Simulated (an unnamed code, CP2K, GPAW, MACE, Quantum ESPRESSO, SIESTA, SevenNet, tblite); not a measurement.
# Running random rock-salt alloy of CaS and PbS (64 atoms) with CP2K

Aim: run random rock-salt alloy of CaS and PbS (64 atoms) in CP2K and see how near its forces come to a plane-wave reference.

Method: the method is named at each step, in CP2K 2026.2.

## (1) The starting structure

The cell holds 64 atoms: 20 Pb, 32 S and 12 Ca. Its edges and angles: a = 11.688 Å, b = 11.688 Å, c = 11.688 Å, α = 90.0°, β = 90.0°, γ = 90.0°. It derives from CaS (rock-salt), repeated 2×2×2. Rock-salt CaS, 2 x 2 x 2 conventional cells, 20 of 32 Ca sites given to Pb at random (x = 0.625), lattice by Vegard's rule (a = 5.844 Å); not relaxed, displaced by a Gaussian of 0.02 Å. Then every atom was moved at random, 0.05 Å r.m.s. a Cartesian component.

The yardstick, on the same geometry:

| Property | Result |
| --- | --- |
| method | Kohn-Sham DFT, PBE, PAW, plane waves (unnamed code); cutoff 420 eV, Γ point, fermi-dirac smearing of 0.05 eV; PAW set soft_2 |
| r.m.s. force component | 0.3323 eV/Å |
| longest force | 1.218 eV/Å |
| pressure | 3.284 GPa |
| gap (highest filled to lowest empty level) | 1.066 eV |
| SCF cycles | 9 |
| time | 10 s on 8 threads of Arm Neoverse V2, shared host |
| CPU time | 70 s |

## (2) PBE, DZVP-UZH, 600/50 Ry, diagonalisation

Method: Kohn-Sham DFT, PBE, GTH-PBE pseudopotentials, Gaussian and plane waves, DZVP-MOLOPT (UZH set), diagonalisation.

Input file input.inp:

```
&GLOBAL
  PROJECT cell
  RUN_TYPE ENERGY_FORCE
  PRINT_LEVEL LOW
&END GLOBAL
&FORCE_EVAL
  METHOD QS
  STRESS_TENSOR ANALYTICAL
  &DFT
    BASIS_SET_FILE_NAME BASIS_MOLOPT_UZH
    POTENTIAL_FILE_NAME POTENTIAL_UZH
    &MGRID
      CUTOFF 600
      REL_CUTOFF 50
      NGRIDS 5
    &END MGRID
    &QS
      EPS_DEFAULT 1.0E-12
    &END QS
    &SCF
      SCF_GUESS ATOMIC
      EPS_SCF 1.0E-06
      MAX_SCF 200
      ADDED_MOS 35
      &DIAGONALIZATION
        ALGORITHM STANDARD
      &END DIAGONALIZATION
      &SMEAR ON
        METHOD FERMI_DIRAC
        ELECTRONIC_TEMPERATURE [K] 580
      &END SMEAR
      &MIXING
        METHOD BROYDEN_MIXING
        ALPHA 0.15
        NBROYDEN 8
      &END MIXING
      &PRINT
        &RESTART OFF
        &END RESTART
      &END PRINT
    &END SCF
    &XC
      &XC_FUNCTIONAL PBE
      &END XC_FUNCTIONAL
    &END XC
    &PRINT
      &MULLIKEN ON
      &END MULLIKEN
      &LOWDIN ON
      &END LOWDIN
      &MO ON
        EIGENVALUES T
        OCCUPATION_NUMBERS T
        MO_INDEX_RANGE 185 208
        &EACH
          QS_SCF 0
        &END EACH
        ADD_LAST NUMERIC
      &END MO
    &END PRINT
  &END DFT
  &SUBSYS
    &CELL
      A 11.68760 0.00000 0.00000
      B 0.00000 11.68760 0.00000
      C 0.00000 0.00000 11.68760
    &END CELL
    &COORD
      Pb 0.05891 0.04336 11.67895
      S 2.95556 0.02571 11.65137
      Pb 11.65289 2.84172 2.89011
      S 2.94387 2.90858 2.79345
      Ca 2.86428 11.61362 3.01563
      S 11.66481 0.01578 2.87912
      Ca 2.90706 2.94294 11.66107
      S 0.05294 2.92108 11.68550
      Pb 0.01543 0.04850 5.81026
      S 2.88485 11.61736 5.86460
      Ca 11.65289 2.85142 8.83816
      S 2.90671 2.93815 8.74069
      Ca 2.98583 0.06358 8.74361
      S 11.68690 11.66481 8.72900
      Pb 2.94563 2.94037 5.82861
      S 0.02466 2.93733 5.80102
      Pb 0.02770 5.82849 11.64716
      S 2.93172 5.83141 11.57739
      Pb 11.67428 8.74910 2.96456
      S 2.91161 8.71404 2.87877
      Ca 2.90974 5.85525 2.95860
      S 0.06884 5.86858 2.93359
      Pb 2.93464 8.80345 11.66680
      S 11.64459 8.77891 11.67346
      Pb 11.62460 5.89113 5.76654
      S 2.92178 5.78641 5.82159
      Pb 11.59585 8.75004 8.77412
      S 2.85785 8.84997 8.86353
      Pb 2.96386 5.73405 8.79118
      S 11.62238 5.80535 8.74957
      Ca 3.01727 8.84366 5.85373
      S 0.03740 8.70609 5.81844
      Ca 5.92713 0.01905 0.03004
      S 8.70831 11.64810 11.67731
      Pb 5.83328 2.85493 2.92938
      S 8.66998 2.93078 2.82653
      Pb 8.71813 0.03892 2.97543
      S 5.81259 0.04710 2.84874
      Pb 8.68821 3.01049 11.67404
      S 5.80804 2.95626 11.67206
      Ca 5.88097 11.67895 5.83655
      S 8.75273 11.61958 5.78980
      Pb 5.81049 2.88532 8.78580
      S 8.82554 2.93452 8.73671
      Pb 8.75915 0.02045 8.81432
      S 5.84240 11.62601 8.81327
      Ca 8.71334 2.96409 5.79845
      S 5.84590 2.92424 5.88436
      Ca 5.82066 5.90715 11.66411
      S 8.79784 5.91685 11.63699
      Pb 5.92199 8.76617 2.91477
      S 8.83127 8.76664 2.99074
      Pb 8.70925 5.87232 2.86393
      S 5.74960 5.82148 2.97625
      Ca 8.83173 8.72701 11.64926
      S 5.79483 8.89707 0.01216
[... 4 atom lines left out ...]
      Pb 8.77108 5.84953 8.72269
      S 5.93391 5.90165 8.63351
      Pb 8.72994 8.82671 5.79506
      S 5.79273 8.78615 5.90352
    &END COORD
    &KIND Pb
      BASIS_SET DZVP-MOLOPT-PBE-GTH-q4
      POTENTIAL GTH-PBE-q4
    &END KIND
    &KIND S
      BASIS_SET DZVP-MOLOPT-PBE-GTH-q6
      POTENTIAL GTH-PBE-q6
    &END KIND
    &KIND Ca
      BASIS_SET DZVP-MOLOPT-PBE-GTH-q10
      POTENTIAL GTH-PBE-q10
    &END KIND
  &END SUBSYS
  &PRINT
    &FORCES ON
    &END FORCES
    &STRESS_TENSOR ON
    &END STRESS_TENSOR
  &END PRINT
&END FORCE_EVAL
```

Launch:

```
> OMP_NUM_THREADS=1 mpirun -np 4 cp2k.psmp -i input.inp > output.txt
```

Numbers of over 12 decimals in the logs are rounded to 6 here.

Output:

```text
CP2K| version string:                                       CP2K version 2026.2
 CP2K| Input file name                                                 input.inp
 GLOBAL| Basis set file name                                    BASIS_MOLOPT_UZH
 GLOBAL| Potential file name                                       POTENTIAL_UZH
 GLOBAL| Run type                                                   ENERGY_FORCE
 GLOBAL| Total number of message passing processes                             4
 GLOBAL| Number of threads for this process                                    1
 TOTAL NUMBERS AND MAXIMUM NUMBERS
  Total number of            - Atomic kinds:                                   3
                             - Atoms:                                         64
                             - Shell sets:                                    64
                             - Shells:                                       332
                             - Primitive Cartesian functions:                280
                             - Cartesian basis functions:                    908
                             - Spherical basis functions:                    844
  Maximum angular momentum of- Orbital basis functions:                        2
                             - Local part of the GTH pseudopotential:          2
                             - Non-local part of the GTH pseudopotential:      4
 SCF PARAMETERS         Density guess:                                    ATOMIC
                        max_scf:                                             200
                        eps_scf:                                        1.00E-06
                        added MOs                                        35    0
                        Mixing method:                            BROYDEN_MIXING
                                                charge density mixing in g-space
                        Smear method:                                FERMI_DIRAC
                        Electronic temperature [K]:                        580.0
                        Electronic temperature [a.u.]:                  1.84E-03
                        Accuracy threshold:                             1.00E-10
 Extrapolation method: initial_guess
 Number of electrons:                                                        392
 Number of occupied orbitals:                                                196
 Number of molecular orbitals:                                               231
 Number of orbital functions:                                                844
 Number of independent orbital functions:                                    844
 SCF WAVEFUNCTION OPTIMIZATION
  Step     Update method      Convergence         Total energy    Change
     1 NoMix/Diag. 0.15E+00     0.96695691      -843.4264335425 -8.43E+02
     2 Broy./Diag. 0.15E+00     0.05835283      -823.0683813441  2.04E+01
     3 Broy./Diag. 0.15E+00     0.15478168      -832.8727091370 -9.80E+00
     4 Broy./Diag. 0.15E+00     0.01794320      -841.4965333452 -8.62E+00
     5 Broy./Diag. 0.15E+00     0.02265479      -840.7406944735  7.56E-01
     6 Broy./Diag. 0.15E+00     0.00355969      -841.2856591410 -5.45E-01
     7 Broy./Diag. 0.15E+00     0.00342776      -840.8505907845  4.35E-01
[...]
15 Broy./Diag. 0.15E+00     0.00000157      -840.7473651999  7.19E-05
    16 Broy./Diag. 0.15E+00     0.00000290      -840.7473062394  5.90E-05
    17 Broy./Diag. 0.15E+00     0.00000037      -840.7472823265  2.39E-05
  *** SCF run converged in    17 steps ***
  Electronic density on regular grids:       -391.9999999999        0.0000000001
  Core density on regular grids:              391.9999999993       -0.0000000007
  Total charge density on r-space grids:       -0.0000000007
  Total charge density g-space grids:          -0.0000000007
  Overlap energy of the core charge distribution:               3.8126e-10
  Self energy of the core charge distribution:              -1845.128392
  Core Hamiltonian energy:                                    420.044557
  Hartree energy:                                             739.356694
  Exchange-correlation energy:                               -155.020136
  Electronic entropic energy:                                  -5.43752e-06
  Fermi energy:                                                 0.202405
  Total energy:                                              -840.747282
  Total energy (extrapolated to T->0):                       -840.747280
 MO| EIGENVALUES AND OCCUPATION NUMBERS
 MO|
 MO|  Index      Eigenvalue [a.u.]        Eigenvalue [eV]             Occupation
 MO|    185               0.142489               3.877333               2.000000
 MO|    186               0.147230               4.006345               2.000000
 MO|    187               0.147360               4.009871               2.000000
 MO|    188               0.149407               4.065571               2.000000
 MO|    189               0.151459               4.121402               2.000000
 MO|    190               0.153037               4.164337               2.000000
[...]
MO|    206               0.258667               7.038685               0.000000
 MO|    207               0.261034               7.103088               0.000000
 MO|    208               0.262968               7.155718               0.000000
 MO| Sum:                                                             392.000000
 MO| E(Fermi):            0.202405 a.u.          5.507723 eV
 !-----------------------------------------------------------------------------!
                     Mulliken Population Analysis
 #  Atom  Element  Kind  Atomic population                           Net charge
       1     Pb       1          3.133783                              0.866217
       2     S        2          6.856291                             -0.856291
       3     Pb       1          3.133149                              0.866851
       4     S        2          6.878529                             -0.878529
       5     Ca       3          9.071594                              0.928406
       6     S        2          6.892327                             -0.892327
[...]
# Total charge                            392.000000                  0.000000
 !-----------------------------------------------------------------------------!
 LOWDIN POPULATION ANALYSIS
 #  Atom  Element  Kind  Atomic population                           Net charge
[...]
62     S        2          6.245183                             -0.245183
      63     Pb       1          3.891104                              0.108896
      64     S        2          6.309750                             -0.309750
 # Total charge                            392.000000                  0.000000
 ENERGY| Total FORCE_EVAL ( QS ) energy [hartree]           -840.747285
 FORCES| Atomic forces [hartree/bohr]
 FORCES|   Atom     x               y               z               |f|
 FORCES|      1 -2.87227502E-03 -6.02134825E-03 -1.38029833E-03   6.81262226E-03
 FORCES|      2  4.84992137E-03  9.63365506E-03  2.70149172E-03   1.11187726E-02
 FORCES|      3  3.16842611E-03  6.73344894E-03  3.31626334E-03   8.14713821E-03
 FORCES|      4 -4.75759063E-03 -7.64279858E-04 -2.76488580E-03   5.55548250E-03
 FORCES|      5  2.66675732E-03  4.70273153E-03 -1.04950850E-02   1.18056803E-02
 FORCES|      6  5.30040467E-03 -2.93174513E-03  3.06544290E-03   6.78869349E-03
[...]
FORCES|     62 -8.85007438E-03  6.23742689E-03  2.20045382E-02   2.45240496E-02
 FORCES|     63  6.97448194E-03 -1.06235888E-02  7.45700913E-03   1.47346878E-02
 FORCES|     64 -1.88186046E-03  1.08093684E-02  3.37675252E-03   1.14798215E-02
 FORCES| Sum     3.35526079E-06 -3.05814019E-06  1.60595046E-06
 FORCES| Total atomic force                                       4.81550343E-06
 STRESS| Analytical stress tensor [bar]
 STRESS|                        x                   y                   z
 STRESS|      x        3.28011520667E+04  -9.76776593865E+01  -8.27147757567E+01
 STRESS|      y       -9.76776593865E+01   4.60741138574E+04   1.88949561242E+02
 STRESS|      z       -8.27147757567E+01   1.88949561242E+02   4.93530206264E+04
 STRESS| 1/3 Trace                                             4.27427621835E+04
```

Hardware: 4 MPI ranks of Arm Neoverse V2, shared host.

Banners, paths, timers and routine set-up lines are dropped from the logs unmarked, and long logs keep their key lines alone; longer cuts are marked.

Numbers from this run, and their distance from the reference:

```
r.m.s. force component                           : 0.3584 eV/Å
r.m.s. difference of force components            : 30.06 meV/Å
longest difference of force vectors              : 120.5 meV/Å
force difference over r.m.s. force               : 9.048 %
slope of forces against the reference's          : 1.078
correlation of force components                  : 0.9991
gap (highest filled to lowest empty level) : 1.004 eV
gap difference                                   : -0.0618 eV
pressure                                         : 4.274 GPa
pressure difference                              : 0.9905 GPa
```

Length of the force difference by element (eV/Å):

```tsv
element	atoms	mean	most
Ca	12	0.034	0.057
Pb	20	0.054	0.12
S	32	0.050	0.086
```

Levels nearest the highest filled one (eV from it): -1.14, -1.01, -1.01, -0.95, -0.89, -0.85, -0.71, -0.61, -0.47, -0.18, -0.08, 0.00, 1.00, 1.02, 1.15, 1.20, 1.73, 1.77, 1.81, 1.84, 1.92, 2.02, 2.09, 2.14.

A closer look about S28, which bears the longest force: 9 atoms, nearest first, numbered in the order of the input, with positions taken from that point.

```tsv
atom	x	y	z	distance (Å)	bonds	Mulliken charge (e)	Fx	Fy	Fz (eV/Å)
S28	0.00	0.00	0.00	0.00	6	-0.83	0.69	0.12	-1.09
Pb23	0.08	-0.05	2.80	2.80	6	0.81	-0.30	0.06	0.03
Ca13	0.13	2.90	-0.12	2.91	6	0.91	-0.34	-0.47	0.24
Pb27	-2.95	-0.10	-0.09	2.95	6	0.84	0.50	-0.08	0.01
Ca31	0.16	-0.01	-3.01	3.01	6	0.90	-0.70	-0.60	0.13
Ca59	3.09	-0.05	-0.07	3.10	6	0.90	-0.58	-0.08	0.01
Pb29	0.11	-3.12	-0.07	3.12	6	0.83	-0.30	0.84	-0.43
S2	0.10	2.86	2.79	4.00	6	-0.86	0.25	0.50	0.14
S14	-2.86	2.81	-0.13	4.01	6	-0.86	0.27	0.55	0.03
```

Forces lie 9.0 % from the reference's.

## (3) PBE, SZV-MOLOPT-SR, 600/50 Ry, diagonalisation

Method: Kohn-Sham DFT, PBE, GTH-PBE pseudopotentials, Gaussian and plane waves, SZV-MOLOPT-SR-GTH, diagonalisation.

input.inp: that of step 2 with these lines changed.

```diff
@@ -9,4 +9,4 @@
   &DFT
-    BASIS_SET_FILE_NAME BASIS_MOLOPT_UZH
-    POTENTIAL_FILE_NAME POTENTIAL_UZH
+    BASIS_SET_FILE_NAME BASIS_MOLOPT
+    POTENTIAL_FILE_NAME GTH_POTENTIALS
     &MGRID
@@ -23,3 +23,3 @@
       MAX_SCF 200
-      ADDED_MOS 35
+      ADDED_MOS 32
       &DIAGONALIZATION
@@ -71,3 +71,3 @@
     &KIND Pb
-      BASIS_SET DZVP-MOLOPT-PBE-GTH-q4
+      BASIS_SET SZV-MOLOPT-SR-GTH-q4
       POTENTIAL GTH-PBE-q4
@@ -75,3 +75,3 @@
     &KIND S
-      BASIS_SET DZVP-MOLOPT-PBE-GTH-q6
+      BASIS_SET SZV-MOLOPT-SR-GTH-q6
       POTENTIAL GTH-PBE-q6
@@ -79,3 +79,3 @@
     &KIND Ca
-      BASIS_SET DZVP-MOLOPT-PBE-GTH-q10
+      BASIS_SET SZV-MOLOPT-SR-GTH-q10
       POTENTIAL GTH-PBE-q10
```

Launch:

```
> OMP_NUM_THREADS=1 cp2k.psmp -i input.inp > output.txt
```

Output:

```text
CP2K| version string:                                       CP2K version 2026.2
 CP2K| Input file name                                                 input.inp
 GLOBAL| Basis set file name                                        BASIS_MOLOPT
 GLOBAL| Potential file name                                      GTH_POTENTIALS
[... lines left out ...]
 Number of electrons:                                                        392
[... lines left out ...]
  Step     Update method    Convergence         Total energy    Change
[... lines left out ...]
  *** SCF run converged in    21 steps ***
[... lines left out ...]
  Fermi energy:                                                 0.301021
  Total energy:                                              -833.152591
  Total energy (extrapolated to T->0):                       -833.150723
[... lines left out ...]
 MO| E(Fermi):            0.301021 a.u.          8.191188 eV
[... lines left out ...]
 ENERGY| Total FORCE_EVAL ( QS ) energy [hartree]           -833.152608
[... lines left out ...]
 FORCES|      1 -4.29816880E-03 -8.63539212E-03  6.23305461E-03   1.14845645E-02
 FORCES|      2 -1.08281456E-02 -8.61520775E-03  4.42489633E-03   1.45275686E-02
 FORCES|      3  6.55911836E-03  1.29174628E-03  2.34123987E-03   7.08322287E-03
[...]
FORCES|     63  4.74386738E-03 -7.86234287E-03  6.36467903E-03   1.11727281E-02
 FORCES|     64  1.60062470E-02 -8.49773398E-03 -1.28185093E-02   2.21974234E-02
 FORCES| Sum     2.55977098E-06 -1.02727838E-05 -1.07125825E-05
 FORCES| Total atomic force                                       1.50612728E-05
 STRESS| Analytical stress tensor [bar]
 STRESS|                        x                   y                   z
 STRESS|      x        6.90804884511E+03  -4.63720944805E+02   3.53434206716E+03
 STRESS|      y       -4.63720944805E+02   2.87246663427E+04   1.50473003596E+03
 STRESS|      z        3.53434206716E+03   1.50473003596E+03   3.05893412145E+04
 STRESS| 1/3 Trace                                             2.20740188008E+04
```

Compared with the plane-wave run:

- r.m.s. force component: 0.4348 eV/Å
- r.m.s. difference of force components: 551.6 meV/Å
- longest difference of force vectors: 1620 meV/Å
- force difference over r.m.s. force: 166 %
- slope of forces against the reference's: -0.0221
- correlation of force components: -0.01686
- pressure: 2.207 GPa
- pressure difference: -1.076 GPa

This is a coarse setting, run to see what it loses.

Against the first run (9.0 %), the force difference from the reference is 166 %, with 268 basis functions against 844; this set comes with other potentials too, so the change isn't the basis's alone.

The difference per atom is largest on S (1.3 eV/Å on average, against 0.32 on Pb).

(Part 1 of 3 ends here.)

[Also dropped from logs without a mark: logging warnings of Python, and SIESTA's first energy breakdown and zero terms.]

[Logs are printed without paths, hosts, clocks, repeated set-up lines and the standing remarks that a program may print on its own settings, such as how far it seeks lower states.]

[Hosts, paths, dates, database ids (printed as entryN), source tags and the programs' standing remarks are cut or masked in the printed files.]

[This study's Quantum ESPRESSO runs used version 7.5.]
